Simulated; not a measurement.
## Simulated STM of Pt(511)

Aim: Tersoff-Hamann images and vacuum spectra of Pt(511).

Method: plane-wave DFT, PBE, built-in PAW, in the first sound run; inputs show where later runs differ.

### 1. The structure

The cell holds 11 atoms: 11 Pt. Its edges and angles: a = 2.772 Å, b = 7.334 Å, c = 24.544 Å, α = 90.0°, β = 90.0°, γ = 100.9°. Vacuum lies along c.

### 2. Relaxing the slab

The structure is relaxed first, because levels and dipoles at a surface follow the positions of the outer atoms.

The input, input.yaml:

```yaml
crystal:
  lattice:
    - [2.77185858, 0.0, 0.0]
    - [-1.38592929, 7.20149984, 0.0]
    - [0.0, 0.0, 24.5440435174]
  atoms:
    - { symbol: Pt, position: [0.55555556, 0.11111111, 0.3463162047] }
    - { symbol: Pt, position: [0.74074074, 0.48148148, 0.3770529638] }
    - { symbol: Pt, position: [0.92592593, 0.85185185, 0.4077897228] }
    - { symbol: Pt, position: [0.11111111, 0.22222222, 0.4385264819] }
    - { symbol: Pt, position: [0.2962963, 0.59259259, 0.4692632409] }
    - { symbol: Pt, position: [0.48148148, 0.96296296, 0.5] }
    - { symbol: Pt, position: [0.66666667, 0.33333333, 0.5307367591] }
    - { symbol: Pt, position: [0.85185185, 0.7037037, 0.5614735181] }
    - { symbol: Pt, position: [0.03703704, 0.07407407, 0.5922102772] }
    - { symbol: Pt, position: [0.22222222, 0.44444444, 0.6229470362] }
    - { symbol: Pt, position: [0.40740741, 0.81481481, 0.6536837953] }
kpoints:
  mp_grid: { grid: [10, 4, 1] }
hamiltonian:
  xc: pbe
scf:
  occupations: { method: fermi_dirac, width: 0.1 }
  convergence: { dr2_threshold: 1.0e-08 }
efield:
  axis: 3
  dipole_correction: true
  ramp_position: 0.97
  ramp_width: 0.06
relax:
  f_tol: 0.015
  max_steps: 90
  constraints: [{ sites: [0, 1, 2] }]
output:
  write_potential: true
  write_density: true
  volumetric_format: npy
```

Launch:

```sh
$ dft run input.yaml --threads 4 --pin off --max-ram 6144MiB --backend cpu --events-out ev --progress --plain --runs-dir out
```

Numbers of over 12 decimals in the logs are rounded to 6 here.

Output:

```text
Warning: crystal.symmetry: narrowed to the stabiliser of the k-point mesh — unitary ops 2 → 1; excluded 1 operation that carries a point of the 10×4×1 mesh (shift [0, 0, 0]) off the mesh (the run samples exactly the mesh kpoints.mp_grid names, as under crystal.symmetry.detect: false, and its converged state has the mesh's symmetry, not the crystal's; ε∞, the Born charges and the force constants of a linear response (`dielectric:` by the response, `phonons.method: dfpt`) are averaged over those of the crystal's operations that the state keeps within a tolerance, where `mesh_tensors`, `unaveraged_element` or `gamma_mean_max_change_ev_ang2` stands beside them; [rest of the remark cut]
Engine: dft, aarch64-unknown-linux-gnu
Pseudopotentials: kind: paw
Pseudopotential: Pt, paw, valence charge 18, recommended cutoff 420 eV (normal), Pt.paw
Functional definition: PBE
  parameter kappa = 0.804
  parameter beta = 0.066725
  exchange = pbe_x(kappa = kappa, mu = beta*pi^2/3)
  correlation = pbe_c(beta = beta)
Crystal: 11 atoms, lattice volume = 489.937 Å³
Basis set: ecut = 420 eV, 9611 PW (Γ), exchange–correlation on 40×100×360 points (8 copies of the dense FFT grid, shifted against one another)
Bands: 119, of which v1, the nominal top of the filled ones, is band 99 counted from 1 (98 counted from 0)
Symmetry: 1 space group operations
k-points: 22 of 40 (time reversal used)
Non-local potential: Pt, projectors of the file, l = 0: 3, l = 1: 2, l = 2: 2, l = 3: 1
PAW form: soft (Blöchl's): semilocal exchange-correlation on the pseudo side does not see the compensation charge
PAW one-centre angular grid: Pt, 590 points (default); XC on 64 Gauss nodes
Initial density: superposition of atomic densities (neutral atoms: chi_scale 0, normalization atom), corrected by the library's trained network
Initial wavefunctions: pseudopotential atomic-orbital guess
Functional: x = pbe(κ = 0.804, μ = 0.219515), c = pbe(β = 0.066725)
SCF iter   1: F=—  HF=-137748.781416 eV  |F-HF|=—  |Δ(HF+E_count)|=         —  Δρ=8.29e-3  dr2=2.27e0  ethr=1.77e-3  p=0.000 e·Å  D=9.26e-14 V/Å  ΔV_dip=-0.00 eV  dr2_dipole=7.36e-7  V_vac-E_F(+/−)=5.06/5.06 eV  ⟨swp⟩=7.5  Hψ=11139  notcnv=0  defer=99
efield: sawtooth ramp at fractional position 0.9700 (set: `efield.ramp_position`, or a place that a band, a saddle search or an elastic batch's reference lends), width 0.0600; the density the first Hamiltonian is built on has a dipole p = 0.000 e·Å; the dipole correction subtracts the counter field D = 9.26e-14 V/Å, which shifts the + side's vacuum level by -0.00 eV against the − side's; the planar-averaged density in the ramp window peaks in size at 5.1e-6 e/Å³
preconditioner: auto → LDOS  [metal: Δε(μ)=0.007 eV  Ē_g=7.046 eV  σ=0.100 eV  W_gap=0.02  n_scr=90 (ndim 8)  ℏωp=17.6 eV  f_vac=0.596  D(μ)=18.64/eV (n_scr^D=130)  β→1.0]
SCF iter   2: F=—  HF=-137748.726941 eV  |F-HF|=—  |Δ(HF+E_count)|=   5.45e-2  Δρ=4.67e-3  dr2=1.71e-1  ethr=1.15e-3  p=-0.000 e·Å  D=-3.57e-5 V/Å  ΔV_dip=0.00 eV  dr2_dipole=8.66e-7  V_vac-E_F(+/−)=5.52/5.52 eV  ⟨swp⟩=2.3  Hψ=3213  notcnv=0  defer=147
SCF iter   3: F=—  HF=-137748.712912 eV  |F-HF|=—  |Δ(HF+E_count)|=   1.40e-2  Δρ=1.72e-3  dr2=1.06e-1  ethr=8.65e-5  p=0.000 e·Å  D=2.02e-5 V/Å  ΔV_dip=-0.00 eV  dr2_dipole=6.28e-8  V_vac-E_F(+/−)=5.42/5.42 eV  ⟨swp⟩=2.5  Hψ=4581  notcnv=0  defer=147
SCF iter   4: F=—  HF=-137748.704245 eV  |F-HF|=—  |Δ(HF+E_count)|=   8.67e-3  Δρ=5.58e-4  dr2=2.86e-3  ethr=5.35e-5  p=0.000 e·Å  D=1.04e-6 V/Å  ΔV_dip=-0.00 eV  dr2_dipole=2.24e-9  V_vac-E_F(+/−)=5.50/5.50 eV  ⟨swp⟩=2.0  Hψ=3503  notcnv=0  defer=147
SCF iter   5: F=—  HF=-137748.704347 eV  |F-HF|=—  |Δ(HF+E_count)|=   1.03e-4  Δρ=2.66e-4  dr2=7.44e-4  ethr=1.44e-6  p=-0.000 e·Å  D=-2.22e-6 V/Å  ΔV_dip=0.00 eV  dr2_dipole=3.12e-9  V_vac-E_F(+/−)=5.49/5.49 eV  ⟨swp⟩=2.7  Hψ=4173  notcnv=0  defer=147
SCF iter   6: F=—  HF=-137748.704380 eV  |F-HF|=—  |Δ(HF+E_count)|=   3.22e-5  Δρ=1.22e-4  dr2=2.19e-4  ethr=3.76e-7  p=0.000 e·Å  D=1.96e-6 V/Å  ΔV_dip=-0.00 eV  dr2_dipole=2.43e-11  V_vac-E_F(+/−)=5.49/5.49 eV  ⟨swp⟩=2.2  Hψ=3707  notcnv=0  defer=147
SCF iter   7: F=—  HF=-137748.704375 eV  |F-HF|=—  |Δ(HF+E_count)|=   4.47e-6  Δρ=6.13e-5  dr2=3.74e-5  ethr=1.11e-7  p=-0.000 e·Å  D=-8.17e-7 V/Å  ΔV_dip=0.00 eV  dr2_dipole=4.05e-11  V_vac-E_F(+/−)=5.49/5.49 eV  ⟨swp⟩=1.8  Hψ=3167  notcnv=0  defer=147
SCF iter   8: F=—  HF=-137748.704379 eV  |F-HF|=—  |Δ(HF+E_count)|=   4.18e-6  Δρ=2.08e-5  dr2=4.44e-6  ethr=1.89e-8  p=0.000 e·Å  D=6.52e-7 V/Å  ΔV_dip=-0.00 eV  dr2_dipole=2.38e-10  V_vac-E_F(+/−)=5.49/5.49 eV  ⟨swp⟩=2.3  Hψ=3536  notcnv=0  defer=147
SCF iter   9: F=—  HF=-137748.703441 eV  |F-HF|=—  |Δ(HF+E_count)|=   9.38e-4  Δρ=9.86e-6  dr2=1.05e-6  ethr=2.24e-9  p=-0.000 e·Å  D=-5.84e-7 V/Å  ΔV_dip=0.00 eV  dr2_dipole=8.96e-13  V_vac-E_F(+/−)=5.49/5.49 eV  ⟨swp⟩=2.0  Hψ=3775  notcnv=0  defer=138
SCF iter  10: F=—  HF=-137748.703441 eV  |F-HF|=—  |Δ(HF+E_count)|=   1.83e-7  Δρ=5.17e-6  dr2=3.29e-7  ethr=5.31e-10  p=0.000 e·Å  D=3.06e-7 V/Å  ΔV_dip=-0.00 eV  dr2_dipole=1.60e-13  V_vac-E_F(+/−)=5.49/5.49 eV  ⟨swp⟩=2.1  Hψ=3552  notcnv=0  defer=138
SCF iter  11: F=—  HF=-137748.703441 eV  |F-HF|=—  |Δ(HF+E_count)|=   7.17e-8  Δρ=2.64e-6  dr2=6.64e-8  ethr=1.66e-10  p=-0.000 e·Å  D=-1.25e-7 V/Å  ΔV_dip=0.00 eV  dr2_dipole=2.48e-13  V_vac-E_F(+/−)=5.49/5.49 eV  ⟨swp⟩=2.1  Hψ=3403  notcnv=0  defer=138
SCF iter  12: F=-137748.703442 eV  HF=-137748.703442 eV  |F-HF|=2.37e-8  |Δ(HF+E_count)|=   9.92e-8  Δρ=7.60e-7  dr2=6.53e-9  ethr=5.05e-12  p=0.000 e·Å  D=3.04e-8 V/Å  ΔV_dip=-0.00 eV  dr2_dipole=4.90e-13  V_vac-E_F(+/−)=5.49/5.49 eV  ⟨swp⟩=8.1  Hψ=18712  notcnv=0
SCF 1 converged in 12 iterations: F = -137748.703442 eV  dr2 = 6.53e-9
  greatest PAW one-centre occupation: 1.000 electrons in one spin orbital (limit 2), on the Pt atom at site 6 (counted from 0), in its partial waves of l = 0
relax step   1: F+E_penalty+E_count = -137748.70344158 eV  Δ(F+E_penalty+E_count) = +0.000e0 eV  max|allowed force component| = 1.035e0 eV/Å  Δτ_max = 0.0000 Å  (12 SCF iters, accepted)
Initial density: handed on by an earlier stage of this run
Initial wavefunctions: those handed on with the density
iter 1 solved again at ethr=2.79e-4 eV; its pass at ethr=3.10e-3 eV (dr2=5.51e-1 eV) is discarded
SCF iter   1: F=—  HF=-137748.908581 eV  |F-HF|=—  |Δ(HF+E_count)|=         —  Δρ=8.24e-3  dr2=4.90e-1  ethr=2.79e-4  p=-0.000 e·Å  D=-4.72e-7 V/Å  ΔV_dip=0.00 eV  dr2_dipole=7.14e-2  V_vac-E_F(+/−)=5.49/5.49 eV  ⟨swp⟩=1.6  Hψ=8798  notcnv=0  defer=150
[...]
SCF iter  11: F=-137748.917652 eV  HF=-137748.917652 eV  |F-HF|=1.08e-8  |Δ(HF+E_count)|=   6.77e-8  Δρ=5.98e-7  dr2=4.41e-9  ethr=5.05e-12  p=-0.006 e·Å  D=-2.27e-3 V/Å  ΔV_dip=0.06 eV  dr2_dipole=8.99e-10  V_vac-E_F(+/−)=5.56/5.50 eV  ⟨swp⟩=8.2  Hψ=18605  notcnv=0
SCF 3 converged in 11 iterations: F = -137748.917652 eV  dr2 = 4.41e-9
relax step   3: F+E_penalty+E_count = -137748.91765213 eV  Δ(F+E_penalty+E_count) = -4.879e-2 eV  max|allowed force component| = 6.993e-2 eV/Å  Δτ_max = 0.1630 Å  (11 SCF iters, accepted)
[...]
relax step   4: F+E_penalty+E_count = -137748.92063237 eV  Δ(F+E_penalty+E_count) = -2.980e-3 eV  max|allowed force component| = 6.978e-2 eV/Å  Δτ_max = 0.0713 Å  (10 SCF iters, accepted)
SCF iter   1: F=—  HF=-137748.922837 eV  |F-HF|=—  |Δ(HF+E_count)|=         —  Δρ=1.04e-3  dr2=2.22e-3  ethr=1.28e-5  p=-0.007 e·Å  D=-2.67e-3 V/Å  ΔV_dip=0.07 eV  dr2_dipole=5.06e-6  V_vac-E_F(+/−)=5.57/5.51 eV  ⟨swp⟩=2.3  Hψ=4740  notcnv=0  defer=148
efield: sawtooth ramp at fractional position 0.9700 (set: `efield.ramp_position`, or a place that a band, a saddle search or an elastic batch's reference lends), width 0.0600; the density the first Hamiltonian is built on has a dipole p = -0.007 e·Å; the dipole correction subtracts the counter field D = -2.67e-3 V/Å, which shifts the + side's vacuum level by +0.07 eV against the − side's; the planar-averaged density in the ramp window peaks in size at 1.2e-6 e/Å³
preconditioner: auto → LDOS  [metal: Δε(μ)=0.024 eV  Ē_g=7.098 eV  σ=0.100 eV  W_gap=0.06  n_scr=90 (ndim 8)  ℏωp=17.6 eV  f_vac=0.592  D(μ)=18.54/eV (n_scr^D=124)  β→1.0]
SCF iter   2: F=—  HF=-137748.922441 eV  |F-HF|=—  |Δ(HF+E_count)|=   3.96e-4  Δρ=2.78e-4  dr2=5.56e-4  ethr=1.12e-6  p=-0.007 e·Å  D=-2.62e-3 V/Å  ΔV_dip=0.06 eV  dr2_dipole=1.96e-5  V_vac-E_F(+/−)=5.57/5.50 eV  ⟨swp⟩=3.1  Hψ=6533  notcnv=0  defer=148
SCF iter   3: F=—  HF=-137748.922322 eV  |F-HF|=—  |Δ(HF+E_count)|=   1.20e-4  Δρ=1.13e-4  dr2=1.18e-4  ethr=2.81e-7  p=-0.007 e·Å  D=-2.70e-3 V/Å  ΔV_dip=0.07 eV  dr2_dipole=1.24e-7  V_vac-E_F(+/−)=5.57/5.50 eV  ⟨swp⟩=2.1  Hψ=4281  notcnv=0  defer=148
SCF iter   4: F=—  HF=-137748.922305 eV  |F-HF|=—  |Δ(HF+E_count)|=   1.64e-5  Δρ=3.65e-5  dr2=1.55e-5  ethr=5.97e-8  p=-0.007 e·Å  D=-2.72e-3 V/Å  ΔV_dip=0.07 eV  dr2_dipole=4.71e-10  V_vac-E_F(+/−)=5.57/5.50 eV  ⟨swp⟩=2.1  Hψ=3937  notcnv=0  defer=148
SCF iter   5: F=—  HF=-137748.921346 eV  |F-HF|=—  |Δ(HF+E_count)|=   9.59e-4  Δρ=1.45e-5  dr2=3.21e-6  ethr=7.85e-9  p=-0.007 e·Å  D=-2.71e-3 V/Å  ΔV_dip=0.07 eV  dr2_dipole=2.55e-9  V_vac-E_F(+/−)=5.57/5.50 eV  ⟨swp⟩=3.2  Hψ=5194  notcnv=0  defer=148
SCF iter   6: F=—  HF=-137748.921346 eV  |F-HF|=—  |Δ(HF+E_count)|=   4.47e-7  Δρ=7.29e-6  dr2=6.15e-7  ethr=1.62e-9  p=-0.007 e·Å  D=-2.71e-3 V/Å  ΔV_dip=0.07 eV  dr2_dipole=1.41e-9  V_vac-E_F(+/−)=5.57/5.50 eV  ⟨swp⟩=2.5  Hψ=3604  notcnv=0  defer=148
SCF iter   7: F=—  HF=-137748.921346 eV  |F-HF|=—  |Δ(HF+E_count)|=   1.91e-7  Δρ=2.91e-6  dr2=9.32e-8  ethr=3.11e-10  p=-0.007 e·Å  D=-2.71e-3 V/Å  ΔV_dip=0.07 eV  dr2_dipole=3.94e-9  V_vac-E_F(+/−)=5.57/5.50 eV  ⟨swp⟩=2.5  Hψ=3565  notcnv=0  defer=148
SCF iter   8: F=-137748.921346 eV  HF=-137748.921346 eV  |F-HF|=1.12e-8  |Δ(HF+E_count)|=   7.62e-8  Δρ=8.91e-7  dr2=9.14e-9  ethr=5.05e-12  p=-0.007 e·Å  D=-2.71e-3 V/Å  ΔV_dip=0.07 eV  dr2_dipole=2.19e-10  V_vac-E_F(+/−)=5.57/5.50 eV  ⟨swp⟩=8.7  Hψ=19003  notcnv=0
SCF 5 converged in 8 iterations: F = -137748.921346 eV  dr2 = 9.14e-9
relax step   5: F+E_penalty+E_count = -137748.92134645 eV  Δ(F+E_penalty+E_count) = -7.141e-4 eV  max|allowed force component| = 1.153e-2 eV/Å  Δτ_max = 0.0160 Å  (8 SCF iters, accepted)
NSCF: frozen V_eff on 22 k-points
the band table was solved once a step of the walk had ended and its energy, with any forces and stress, was formed, with the checks that follow a solve (13927 applications of the Hamiltonian). They found nothing against the state; the energy, forces and stress were not computed again (output.eigenvalues in the input reference)
WARN: The input density's exchange-correlation potential varies sharply where the density is thin. Do not read a vacuum level from v_tot or v_xc, or from such a field of the output density. On a cell that repeats whose density bears no net charge and no dipole along the vacuum's axis use v_es (v_loc + v_h of the components); under efield.dipole_correction with no amplitude use v_es + v_field, which holds any external [...]
SCF converged after 8 iterations
Free energy (F): -137748.921346 eV
Harris-Foulkes:  -137748.921346 eV  (|F-HF|=1.12e-8)
Internal energy: -137748.322829 eV  (E = F + TS)
E sigma→0 (E₀):  -137748.622087 eV
Entropy (-TS):   -0.598518 eV (-54.411 meV/atom)
Fermi energy:    4.203160 eV
Dipole field:    D = -0.002701 V/Å  (p = -0.007312 e·Å, saw-weighted, corrected)
Work function:   Φ+ = 5.5707 eV   Φ− = 5.5044 eV
Levels:          The Fermi level and band energies are counted from a zero that moves with the ramp; work functions are not
--- Per-component energies (eV) ---
  E_band       = -5125.060853
  E_kinetic    = 7001.607722
  E_local      = -328109.679503  (includes V_loc(G=0)·N_el)
  E_nonlocal   = 2202.488435
  E_hartree    = 160136.910240
  E_xc         = -2870.088349
  E_vxc        = -3317.853016  (∫ρ·V_xc dr)
  E_paw        = -103995.043499  (= ΣΔE_a)
  E_vpaw       = -3175.493277  (= ΣTr[D̂ρ^β])
  E_aug_tail   = 0.002190  (compensation charges beyond the density's cutoff)
  E_efield     = 0.000010  (sawtooth field / dipole correction)
  E_vefield    = 0.036363  (∫n·V_field dr)
  E_ewald      = 127885.479926
  E_smearing   = -0.598518  (= −TS)
  E_closure    = -0.000000  (closes the sum)
  Σ components = -137748.921346   (vs F -137748.921346, Δ=0.00e0)
--- Forces (eV/Å), atoms counted from 1 ---
  atom   1  Pt     0.00347070     0.17977488     0.64517544
  atom   2  Pt    -0.00396752    -0.00598815     0.12033164
  atom   3  Pt     0.00073842    -0.17003241    -0.76300909
  atom   4  Pt     0.00009579    -0.00023462     0.00109490
  atom   5  Pt     0.00035645    -0.00055644     0.00221842
  atom   6  Pt    -0.00020852    -0.00065965    -0.01043088
  atom   7  Pt    -0.00016494     0.00625074     0.00120091
  atom   8  Pt    -0.00014696    -0.01152578    -0.00108576
  atom   9  Pt     0.00002373     0.00615453     0.00355025
  atom  10  Pt    -0.00017343    -0.00357888    -0.00443278
  atom  11  Pt    -0.00002387     0.00037241     0.00538422
  max |Σ_I F_I| component: 2.34e-5 eV/Å
--- Band table (eV; the first three rows and the last of 22) ---
  k-point 0: bands = [... 95 lower, 3.5642, 3.8862, 3.9535, 4.0765, 4.1298, 4.3119, 4.3533, 4.3758, ... 16 higher]
  k-point 1: bands = [... 95 lower, 3.7170, 3.7619, 3.8410, 4.0231, 4.0882, 4.1277, 4.2887, 4.3131, ... 16 higher]
  k-point 2: bands = [... 95 lower, 3.6968, 3.7322, 3.8811, 3.9321, 4.1626, 4.2261, 4.2750, 4.3614, ... 16 higher]
  k-point 21: bands = [... 95 lower, 4.4071, 4.5727, 4.8258, 4.9173, 5.3587, 6.1809, 6.3864, 6.6946, ... 16 higher]
--- Relaxed structure (5 steps of the walk, 5 accepted, 0 SCFs on fresh bases) ---
  F+E_penalty+E_count = -137748.92134645 eV   max|allowed force component| = 1.153e-2 eV/Å
  atoms:
    - { symbol: Pt, position: [0.555555555, 0.11111111, 0.3463162047] }
    - { symbol: Pt, position: [0.74074074, 0.481481, 0.3770529638] }
    - { symbol: Pt, position: [0.925925925, 0.85185185, 0.4077897228] }
    - { symbol: Pt, position: [0.111774, 0.224709, 0.439975] }
    - { symbol: Pt, position: [0.300161, 0.601020, 0.470102] }
    - { symbol: Pt, position: [0.487124, 0.976424, 0.504393] }
    - { symbol: Pt, position: [0.666360, 0.337065, 0.535255] }
    - { symbol: Pt, position: [0.856984, 0.717207, 0.562345] }
    - { symbol: Pt, position: [0.048496, 0.102509, 0.606358] }
    - { symbol: Pt, position: [0.230664, 0.464918, 0.627161] }
    - { symbol: Pt, position: [0.409441, 0.824497, 0.653713] }
```

The job ended after 3.7 min (4 threads of Arm Neoverse V1, shared host; peak memory 1.8 GiB).

The steps of the relaxation:

```csv
step,energy less that of the first step (eV),largest force component (eV/Å)
1,0.0000,1.0350
2,-0.1654,0.3407
3,-0.2142,0.0699
4,-0.2172,0.0698
5,-0.2179,0.0115
```

The atoms that moved most (Å):

```csv
atom,dx,dy,dz,length
Pt9,-0.008,0.205,0.347,0.403
Pt10,-0.005,0.147,0.103,0.180
Pt6,-0.003,0.097,0.108,0.145
Pt7,-0.006,0.027,0.111,0.114
Pt8,-0.004,0.097,0.021,0.100
Pt11,-0.008,0.070,0.001,0.070
Pt5,-0.001,0.061,0.021,0.064
Pt4,-0.002,0.018,0.036,0.040
```

Final coordinates:

```cif
data_structure
_symmetry_space_group_name_H-M 'P 1'
_symmetry_Int_Tables_number 1
_cell_length_a 2.7719
_cell_length_b 7.3336
_cell_length_c 24.5440
_cell_angle_alpha 90.000
_cell_angle_beta 90.000
_cell_angle_gamma 100.893
_cell_volume 489.94
loop_
_atom_site_label
_atom_site_type_symbol
_atom_site_fract_x
_atom_site_fract_y
_atom_site_fract_z
_atom_site_occupancy
Pt1 Pt 0.55556 0.11111 0.34632 1
Pt2 Pt 0.74074 0.48148 0.37705 1
Pt3 Pt 0.92593 0.85185 0.40779 1
Pt4 Pt 0.11177 0.22471 0.43998 1
Pt5 Pt 0.30016 0.60102 0.47010 1
Pt6 Pt 0.48712 0.97642 0.50439 1
Pt7 Pt 0.66636 0.33706 0.53526 1
Pt8 Pt 0.85698 0.71721 0.56235 1
Pt9 Pt 0.04850 0.10251 0.60636 1
Pt10 Pt 0.23066 0.46492 0.62716 1
Pt11 Pt 0.40944 0.82450 0.65371 1
```

This step gave:

```
energy at zero smearing        : -137748.6221 eV
work function, upper face      : 5.571 eV
work function, lower face      : 5.504 eV
dipole along the normal        : -0.007312 e·Å
step between the vacuum levels : 0.06628 eV
```

The relaxation took 5 steps and lowered the energy by 0.22 eV; the largest force on the free atoms ends at 0.012 eV/Å.

The work function of the upper face is 5.57 eV.

[end of part 1 of 3]

[Logs are printed without paths, hosts, clocks, repeated set-up lines and the standing remarks that a program may print on its own settings, such as how far it seeks lower states.]

[Hosts, paths, dates, database ids (printed as entryN), source tags and the programs' standing remarks are cut or masked in the printed files.]
